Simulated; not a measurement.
# Ga4SbAs3 (ordered alloy, x = 0.25, cubic ordering, run in its primitive cell, cell built by hand): band edges, effective masses and transport, part 2 of 3

How do electrons and holes move in Ga4SbAs3 (ordered alloy, x = 0.25, cubic ordering, run in its primitive cell, cell built by hand)? Find the band edges, their curvature and the transport coefficients against doping.

DFT r2SCAN, scalar-relativistic, plane waves, PAW; PAW set soft_1.

So far, gap on the ground-state mesh (eV): step 2 (a first look on a coarse mesh) 0.812; step 3 (relaxing cell and atoms) 0.400.

The structure was built from a prototype and need not be the compound's stable phase.

## (4) Relaxation

Gaps and masses hang on the geometry, which is therefore relaxed at this level first.

input.yaml reads:

```yaml
crystal:
  lattice:
    - [5.7897588117, 0.0, 0.0]
    - [0.0, 5.7897588117, 0.0]
    - [0.0, 0.0, 5.7897588117]
  atoms:
    - { symbol: Sb, position: [0.0, 0.0, 0.0] }
    - { symbol: As, position: [0.0, 0.5, 0.5] }
    - { symbol: As, position: [0.5, 0.0, 0.5] }
    - { symbol: As, position: [0.5, 0.5, 0.0] }
    - { symbol: Ga, position: [0.2588384469, 0.2588384469, 0.2588384469] }
    - { symbol: Ga, position: [0.2588384469, 0.7411615531, 0.7411615531] }
    - { symbol: Ga, position: [0.7411615531, 0.2588384469, 0.7411615531] }
    - { symbol: Ga, position: [0.7411615531, 0.7411615531, 0.2588384469] }
kpoints:
  mp_grid: { grid: [6, 6, 6] }
hamiltonian:
  xc: r2scan
  pseudopotentials: { kind: paw, paw: { folder: soft_1 } }
scf:
  occupations: { method: gaussian, width: 0.02 }
output:
  forces: true
  stress: true
  eigenvalues: true
  write_density: true
  write_potential: true
  elf: true
  volumetric_format: npy
relax:
  adjacent_minimum: "off"
  f_tol: 0.005
  max_steps: 80
  cell: { stress_tol: 0.05 }
```

Command:

```bash
$ dft run input.yaml --threads 4 --pin off --max-ram 9216MiB --backend cpu --events-out ev --progress --plain --runs-dir out
```

Numbers of over 12 decimals in the logs are rounded to 6 here.

The program printed:

```text
[...]
Crystal: 8 atoms, lattice volume = 194.080 Å³
Basis set: ecut = 500 eV, 4945 PW (Γ), exchange–correlation on 180×180×180 points (64 copies of the dense FFT grid, shifted against one another)
Bands: 68, of which v1, the nominal top of the filled ones, is band 56 counted from 1 (55 counted from 0)
Symmetry: 24 space group operations
[...]
k-points: 20 of 216 (time reversal used)
[...]
SCF iter   9: F=-36257.023425 eV  HF=-36257.023425 eV  |F-HF|=2.02e-9  |Δ(HF+E_count)|=   2.82e-7  Δρ=2.42e-6  dr2=1.36e-8  dr2_τ=2.26e-10  ethr=8.93e-11  ⟨swp⟩=10.8  Hψ=9769  notcnv=0
SCF 1 converged in 9 iterations: F = -36257.023425 eV  dr2 = 1.36e-8
[...]
relax step   1: F+E_penalty+E_count = -36257.02342522 eV  Δ(F+E_penalty+E_count) = +0.000e0 eV  max|allowed force component| = 4.606e-2 eV/Å  Δτ_max = 0.0000 Å  P = -0.126 GPa  Ω = 194.080 Å³  (9 SCF iters, dr2 threshold 1.00e-7 eV, accepted)
Crystal: 8 atoms, lattice volume = 193.497 Å³
[...]
SCF iter   6: F=-36257.023351 eV  HF=-36257.023351 eV  |F-HF|=5.87e-8  |Δ(HF+E_count)|=   2.63e-7  Δρ=6.28e-6  dr2=8.74e-8  dr2_τ=1.14e-9  ethr=1.18e-10  ⟨swp⟩=7.5  Hψ=9503  notcnv=0
SCF 2 converged in 6 iterations: F = -36257.023351 eV  dr2 = 8.74e-8
[...]
relax step   2: F+E_penalty+E_count = -36257.02335056 eV  Δ(F+E_penalty+E_count) = +7.466e-5 eV  max|allowed force component| = 5.270e-2 eV/Å  Δτ_max = 0.0116 Å  P = +0.109 GPa  Ω = 193.497 Å³  energy of the carried Pulay correction = +1.384e-4 eV  (6 SCF iters, dr2 threshold 1.33e-7 eV, rejected (line search))
Crystal: 8 atoms, lattice volume = 193.773 Å³
[...]
SCF iter  10: F=-36257.024494 eV  HF=-36257.024494 eV  |F-HF|=1.46e-11  |Δ(HF+E_count)|=    0.00e0  Δρ=2.02e-8  dr2=4.71e-13  dr2_τ=1.59e-14  ethr=1.00e-12  ⟨swp⟩=6.0  Hψ=5852  notcnv=0
SCF 3 converged in 10 iterations: F = -36257.024494 eV  dr2 = 4.71e-13
[...]
relax step   3: F+E_penalty+E_count = -36257.02449443 eV  Δ(F+E_penalty+E_count) = -1.069e-3 eV  max|allowed force component| = 1.347e-4 eV/Å  Δτ_max = 0.0054 Å  P = -0.006 GPa  Ω = 193.773 Å³  energy of the carried Pulay correction = +7.276e-5 eV  (10 SCF iters, accepted)
[...]
SCF iter   1: F=—  HF=-36257.024415 eV  |F-HF|=—  |Δ(HF+E_count)|=         —  Δρ=4.07e-6  dr2=1.35e-8  dr2_τ=2.55e-9  ethr=3.58e-7  ⟨swp⟩=3.3  Hψ=8812  notcnv=0
eigensolver tolerance schedule: the retry pair's looser diagonalisation over-reported the residual by 29777.78 of it (diagonalisation noise at an unbounded share of the residual, at the tolerance the schedule requests for it); recorded, not acted on — ethr = c·dr2/N_el stays at c = 1.0e-1
[...]
SCF iter   2: F=—  HF=-36257.024410 eV  |F-HF|=—  |Δ(HF+E_count)|=   4.59e-6  Δρ=1.06e-6  dr2=8.18e-10  dr2_τ=2.26e-10  ethr=1.20e-11  ⟨swp⟩=4.0  Hψ=3961  notcnv=0
[...]
SCF iter   5: F=-36257.024410 eV  HF=-36257.024410 eV  |F-HF|=7.28e-12  |Δ(HF+E_count)|=    0.00e0  Δρ=3.88e-8  dr2=2.14e-12  dr2_τ=5.90e-14  ethr=1.00e-12  ⟨swp⟩=6.0  Hψ=6046  notcnv=0
SCF 4 converged in 5 iterations: F = -36257.024410 eV  dr2 = 2.14e-12
relax step   4: F+E_penalty+E_count = -36257.02441043 eV  Δ(F+E_penalty+E_count) = +8.400e-5 eV  max|allowed force component| = 1.347e-4 eV/Å  Δτ_max = 0.0000 Å  P = -0.006 GPa  Ω = 193.773 Å³  stress off target by 6.07e-3 GPa  SCF on the basis re-selected at this cell (its energy is not comparable with the rows above)  (5 SCF iters)
basis re-selected at this cell: Δ(F+E_penalty+E_count) = +8.400e-5 eV, ΔP = -0.000 GPa vs the last step (what re-selecting the basis moved, of the pressure what is left beyond the Pulay correction that the steps carried, after the strain that the cell walked since its last selection, with what the two solves' SCF thresholds leave and, on support functions, any second-order correction that the steps lacked; it is no m [...]
SCF converged after 5 iterations
Free energy (F): -36257.024410 eV
[...]
Internal energy: -36257.024410 eV  (E = F + TS)
E sigma→0 (E₀):  -36257.024410 eV
Fermi energy:    7.847751 eV
[...]
--- Forces (eV/Å), atoms counted from 1 ---
  atom   1  Sb     0.00000000     0.00000000    -0.00000000
  atom   2  As    -0.00000000     0.00000000    -0.00000000
  atom   3  As     0.00000000     0.00000000    -0.00000000
  atom   4  As     0.00000000     0.00000000    -0.00000000
  atom   5  Ga    -0.00013468    -0.00013468    -0.00013468
  atom   6  Ga    -0.00013468     0.00013468     0.00013468
  atom   7  Ga     0.00013468    -0.00013468     0.00013468
  atom   8  Ga     0.00013468     0.00013468    -0.00013468
  max |Σ_I F_I| component: 2.31e-17 eV/Å
--- Stress (GPa, compression-positive) ---
       -0.006067      -0.000000       0.000000
       -0.000000      -0.006067       0.000000
        0.000000       0.000000      -0.006067
  P = ⅓ Tr σ = -0.0061 GPa (-0.061 kbar)
--- Band table (eV; the first three rows and the last of 20) ---
  k-point 0: bands = [... 52 lower, 4.9117, 7.6288, 7.6288, 7.6288, 8.0657, 9.3050, 9.3050, 9.3050, ... 8 higher]
  k-point 1: bands = [... 52 lower, 4.9716, 6.4333, 7.2891, 7.2891, 8.9395, 9.3001, 9.7713, 9.8146, ... 8 higher]
  k-point 2: bands = [... 52 lower, 5.2864, 5.2864, 6.6120, 6.6120, 9.2327, 10.1025, 10.2062, 10.7910, ... 8 higher]
  k-point 19: bands = [... 52 lower, 6.2518, 6.8130, 6.8130, 6.8130, 8.4917, 8.4917, 8.4917, 9.4934, ... 8 higher]
--- Relaxed structure (3 steps of the walk, 2 accepted, 1 SCFs on fresh bases) ---
[...]
cell:  # Å, volume = 193.7732 Å³
    - [5.786703, 0, 0]
    - [0, 5.786703, 0]
    - [0, 0, 5.786703]
  atoms:
    - { symbol: Sb, position: [0, 0, 0] }
    - { symbol: As, position: [0, 0.5, 0.5] }
    - { symbol: As, position: [0.5, 0, 0.5] }
    - { symbol: As, position: [0.5, 0.5, 0] }
    - { symbol: Ga, position: [0.258298, 0.258298, 0.258298] }
    - { symbol: Ga, position: [0.258298, 0.741702, 0.741702] }
    - { symbol: Ga, position: [0.741702, 0.258298, 0.741702] }
    - { symbol: Ga, position: [0.741702, 0.741702, 0.258298] }
```

Elapsed: 2.2 min, on 4 threads of Intel Xeon at 2.50GHz (Skylake/Cascade Lake), shared host; peak memory 1.1 GiB.

Relaxation path:

| step | energy less that of the first step (eV) | largest force component (eV/Å) | pressure (GPa) | volume (Å³) |
| --- | --- | --- | --- | --- |
| 1 | 0.0000 | 0.0461 | -0.13 | 194.08 |
| 2 | 0.0001 | 0.0527 | 0.11 | 193.50 |
| 3 | -0.0011 | 0.0001 | -0.01 | 193.77 |
| 4* | -0.0010 | 0.0001 | -0.01 | 193.77 |

Relaxation steps marked * repeat the geometry before them on a plane-wave basis chosen anew for their cell, so energy and pressure can jump there. Relaxation step 2 was tried and not accepted.

The run keeps the 24 symmetry operations that it works with, so distortions that break them were not tested.

| conventional cell, symmetrised | before | after | change |
| --- | --- | --- | --- |
| a (Å) | 5.790 | 5.787 | -0.1 % |
| b (Å) | 5.790 | 5.787 | -0.1 % |
| c (Å) | 5.790 | 5.787 | -0.1 % |
| volume (Å³/atom) | 24.26 | 24.22 | -0.2 % |

This step gave:

```yaml
free_energy: -36257.0244 eV
pressure: -0.006067 GPa
energy_per_atom: -4532.1281 eV
volume_per_atom: 24.22 Å³/atom
gap_on_the_ground_state_mesh: 0.4369 eV
direct_gap_on_the_ground_state_mesh: 0.4369 eV
```

Electrostatic potential energy in the ac plane at fractional y = 1.000, with atoms of Sb and As within 0.2 Å of it. With pseudopotentials it is smooth inside the atoms' cores, unlike the true potential.

Ten even steps from '0' (-31 eV) to '9' (11 eV), each cell a mean:
```
0027999999998510
0158999999999731
5689999999999875
8999999999999998
9999999888999999
9999987555899999
9999975786589999
9999966998589999
9999975997589999
9999985565799999
9999998767899999
9999999999999999
7889999999999987
2478999999999852
0048999999999610
0027999999998500
```
Columns run along a (5.8 Å; values clipped at the 3rd and 97th percentile), rows up along c (5.8 Å). Atoms in or near the plane, at fractional coordinates: Sb at (0.00, 0.00), As at (0.50, 0.50).

Valence density in the ac plane at fractional y = 1.000, with atoms of Sb and As within 0.2 Å of it. It is the smooth field of the valence electrons, not physical close to the nuclei.

Ten steps, logarithmic in the rise over the least value, from '_' (0 e/Å³) to '@' (33 e/Å³), each cell a mean:
```
##**--..__________________::==##
++--::..__________________..::==
::....____________________....::
..______________________________
____________........____________
__________....::::::..__________
__________..--**##++::..________
__________..==@@@@##::..________
__________..--%%@@**::..________
__________..::--==--....________
____________..........__________
________________________________
......______________________....
--::....__________________..::--
**++::..__________________..--**
%%**--..________________..::++##
```
Columns run along a (5.8 Å), rows up along c (5.8 Å). Atoms in or near the plane, at fractional coordinates: Sb at (0.00, 0.00), As at (0.50, 0.50).

ELF in the ac plane at fractional y = 1.000, with atoms of Sb and As within 0.2 Å of it. It is the smooth field of the valence electrons, not physical close to the nuclei.

Ten even steps from '_' (0.01) to '@' (0.69), each cell a mean:
```
__..==####::________..==##**--__
::==**%%**::________..==####++--
++**%%##++::..........--**%%##**
######++----==++**++==--==**####
++==----==**%%@@@@@@%%++----====
......::++@@@@@@%%@@@@%%==......
______--##@@%%==--**@@@@++..____
______--##@@**....--%%@@**..____
______--##@@##--..==@@@@++..____
____..::**@@@@##**%%@@%%==..____
--::::::==%%@@@@@@@@@@**--::::::
****++==--==**######++==--++**##
**##%%##==::::------::--++##%%##
==++##%%++::..______..--##%%**==
..::++##**::________..==##**==..
__..==****--________..++##++::__
```
Columns run along a (5.8 Å), rows up along c (5.8 Å). Atoms in or near the plane, at fractional coordinates: Sb at (0.00, 0.00), As at (0.50, 0.50).

## (5) Tighter thresholds

The runs that follow take small differences, which need a base closer to rest than an ordinary relaxation gives.

input.yaml reads:

```yaml
crystal:
  lattice:
    - [5.786703457, 0.0, 0.0]
    - [0.0, 5.786703457, 0.0]
    - [0.0, 0.0, 5.786703457]
  atoms:
    - { symbol: Sb, position: [0.0, 0.0, 0.0] }
    - { symbol: As, position: [0.0, 0.5, 0.5] }
    - { symbol: As, position: [0.5, 0.0, 0.5] }
    - { symbol: As, position: [0.5, 0.5, 0.0] }
    - { symbol: Ga, position: [0.258297746, 0.258297746, 0.258297746] }
    - { symbol: Ga, position: [0.258297746, 0.741702254, 0.741702254] }
    - { symbol: Ga, position: [0.741702254, 0.258297746, 0.741702254] }
    - { symbol: Ga, position: [0.741702254, 0.741702254, 0.258297746] }
kpoints:
  mp_grid: { grid: [6, 6, 6] }
hamiltonian:
  xc: r2scan
  pseudopotentials: { kind: paw, paw: { folder: soft_1 } }
scf:
  occupations: { method: fixed }
output:
  forces: true
  stress: true
  eigenvalues: true
relax:
  adjacent_minimum: "off"
  f_tol: 0.001
  max_steps: 60
  cell: { stress_tol: 0.01 }
```

The program printed:

```text
[...]
Crystal: 8 atoms, lattice volume = 193.773 Å³
Basis set: ecut = 500 eV, 4945 PW (Γ), exchange–correlation on 180×180×180 points (64 copies of the dense FFT grid, shifted against one another)
Bands: 68, of which v1, the nominal top of the filled ones, is band 56 counted from 1 (55 counted from 0)
Symmetry: 24 space group operations
[...]
atoms:
    - { symbol: Sb, position: [0.0, 0.0, 0.0] }
    - { symbol: As, position: [0.0, 0.5, 0.5] }
    - { symbol: As, position: [0.5, 0.0, 0.5] }
    - { symbol: As, position: [0.5, 0.5, 0.0] }
    - { symbol: Ga, position: [0.258297746, 0.258297746, 0.258297746] }
    - { symbol: Ga, position: [0.258297746, 0.741702254, 0.741702254] }
    - { symbol: Ga, position: [0.741702254, 0.258297746, 0.741702254] }
    - { symbol: Ga, position: [0.741702254, 0.741702254, 0.258297746] }
[key lines of the parts left out:]
SCF converged after 7 iterations
Free energy (F): -36257.024410 eV
Fermi energy:    7.628796 eV
P = ⅓ Tr σ = -0.0061 GPa (-0.061 kbar)
```

It took 69 s on 4 threads; peak memory 1.1 GiB; 3.8 min of CPU time.

Little changed from the start: no atom moved by 0.005 Å and no cell edge by 0.1 %.

## (6) Band mesh and path

A mesh of 8×8×8 points at fixed density shows where the extrema lie and feeds the interpolation.

input.yaml, the sections that differ from step 5:

```yaml
kpoints:
  mp_grid: { grid: [6, 6, 6] }
  band_path:
    path:
      - [[0.0, 0.0, 0.0], [0.0, 0.5, 0.0], [0.5, 0.5, 0.0], [0.0, 0.0, 0.0], [0.5, 0.5, 0.5], [0.0, 0.5, 0.0]]
      - [[0.5, 0.5, 0.5], [0.5, 0.5, 0.0]]
    npoints: 8
scf:
  occupations: { method: gaussian, width: 0.01 }
  n_extra_bands: 14
output:
  eigenvalues: true
  boltztrap: { nscf_kmesh: [8, 8, 8] }
checkpoint:
  read: start.run
  write: ck
  compress: false
  write_wavefunctions: false
  write_every: 100000
# crystal, hamiltonian: as in step 5
# relax: removed
```

The program printed:

```text
[...]
Crystal: 8 atoms, lattice volume = 193.773 Å³
Basis set: ecut = 500 eV, 4945 PW (Γ), exchange–correlation on 180×180×180 points (64 copies of the dense FFT grid, shifted against one another)
Bands: 70, of which v1, the nominal top of the filled ones, is band 56 counted from 1 (55 counted from 0)
Symmetry: 24 space group operations
[...]
k-points: 20 of 216 (time reversal used)
[...]
Stability of the state it starts from, as read at its close in the unpolarized treatment: not read negative (Ritz values of 1 − χ₀K, real part plus size of imaginary part, from 0.93 to 1.7, by its mixing steps under the symmetry group of the SCF that read it)
[...]
SCF iter   3: F=-36257.024410 eV  HF=-36257.024410 eV  |F-HF|=5.82e-10  |Δ(HF+E_count)|=  9.17e-10  Δρ=7.17e-7  dr2=5.02e-10  dr2_τ=3.00e-11  ethr=1.53e-12  ⟨swp⟩=1.0  Hψ=3280  notcnv=0
SCF 1 converged in 3 iterations: F = -36257.024410 eV  dr2 = 5.02e-10
[...]
NSCF: frozen V_eff on 50 k-points
[...]
SCF converged after 3 iterations
Free energy (F): -36257.024410 eV
[...]
Internal energy: -36257.024410 eV  (E = F + TS)
E sigma→0 (E₀):  -36257.024410 eV
Fermi energy:    7.847375 eV
[...]
--- Band table (eV; the first three rows and the last of 20) ---
  k-point 0: bands = [... 52 lower, 4.9117, 7.6288, 7.6288, 7.6288, 8.0657, 9.3050, 9.3050, 9.3050, ... 10 higher]
  k-point 1: bands = [... 52 lower, 4.9716, 6.4333, 7.2891, 7.2891, 8.9395, 9.3001, 9.7713, 9.8146, ... 10 higher]
  k-point 2: bands = [... 52 lower, 5.2864, 5.2864, 6.6120, 6.6120, 9.2327, 10.1025, 10.2062, 10.7910, ... 10 higher]
  k-point 19: bands = [... 52 lower, 6.2518, 6.8130, 6.8130, 6.8130, 8.4917, 8.4917, 8.4917, 9.4934, ... 10 higher]
```

Elapsed: 73 s, on 4 threads; peak memory 1.2 GiB.

Electronic bands along the path, in eV, zero at the Fermi level of the run; v1 is the highest filled band, c1 the lowest empty one:

| point | v4 | v3 | v2 | v1 | c1 | c2 | c3 | c4 |
| --- | --- | --- | --- | --- | --- | --- | --- | --- |
| Γ | -2.94 | -0.22 | -0.22 | -0.22 | 0.22 | 1.46 | 1.46 | 1.46 |
| halfway | -2.74 | -2.13 | -0.89 | -0.89 | 1.27 | 1.87 | 2.21 | 2.50 |
| X | -2.21 | -2.21 | -1.73 | -1.73 | 1.69 | 1.85 | 2.91 | 3.40 |
| halfway | -2.58 | -2.54 | -1.63 | -1.42 | 2.60 | 2.82 | 3.08 | 3.18 |
| M | -1.89 | -1.65 | -1.26 | -1.26 | 2.32 | 2.32 | 2.68 | 2.93 |
| halfway | -2.65 | -2.58 | -1.58 | -0.51 | 1.67 | 2.10 | 2.43 | 2.76 |
| Γ | -2.94 | -0.22 | -0.22 | -0.22 | 0.22 | 1.46 | 1.46 | 1.46 |
| halfway | -2.34 | -2.34 | -0.89 | -0.89 | 1.18 | 2.04 | 2.04 | 2.27 |
| R | -1.60 | -1.03 | -1.03 | -1.03 | 0.64 | 0.64 | 0.64 | 1.65 |
| halfway | -2.01 | -1.97 | -1.81 | -1.43 | 1.87 | 2.15 | 2.71 | 3.13 |
| X | -2.21 | -2.21 | -1.73 | -1.73 | 1.69 | 1.85 | 2.91 | 3.40 |
| jump to R | -1.60 | -1.03 | -1.03 | -1.03 | 0.64 | 0.64 | 0.64 | 1.65 |
| halfway | -1.85 | -1.62 | -1.20 | -1.20 | 1.71 | 1.71 | 1.79 | 2.63 |
| M | -1.89 | -1.65 | -1.26 | -1.26 | 2.32 | 2.32 | 2.68 | 2.93 |

On this path the gap is direct, 0.44 eV, with the valence top at Γ and the conduction bottom at Γ.

(Continued in part 3 of 3.)

[Launcher and loader lines and one remark on files are left out of these logs.]

[Logs are printed without paths, hosts, clocks, repeated set-up lines and the standing remarks that a program may print on its own settings, such as how far it seeks lower states.]

[Hosts, paths, dates, database ids (printed as entryN), source tags and the programs' standing remarks are cut or masked in the printed files.]
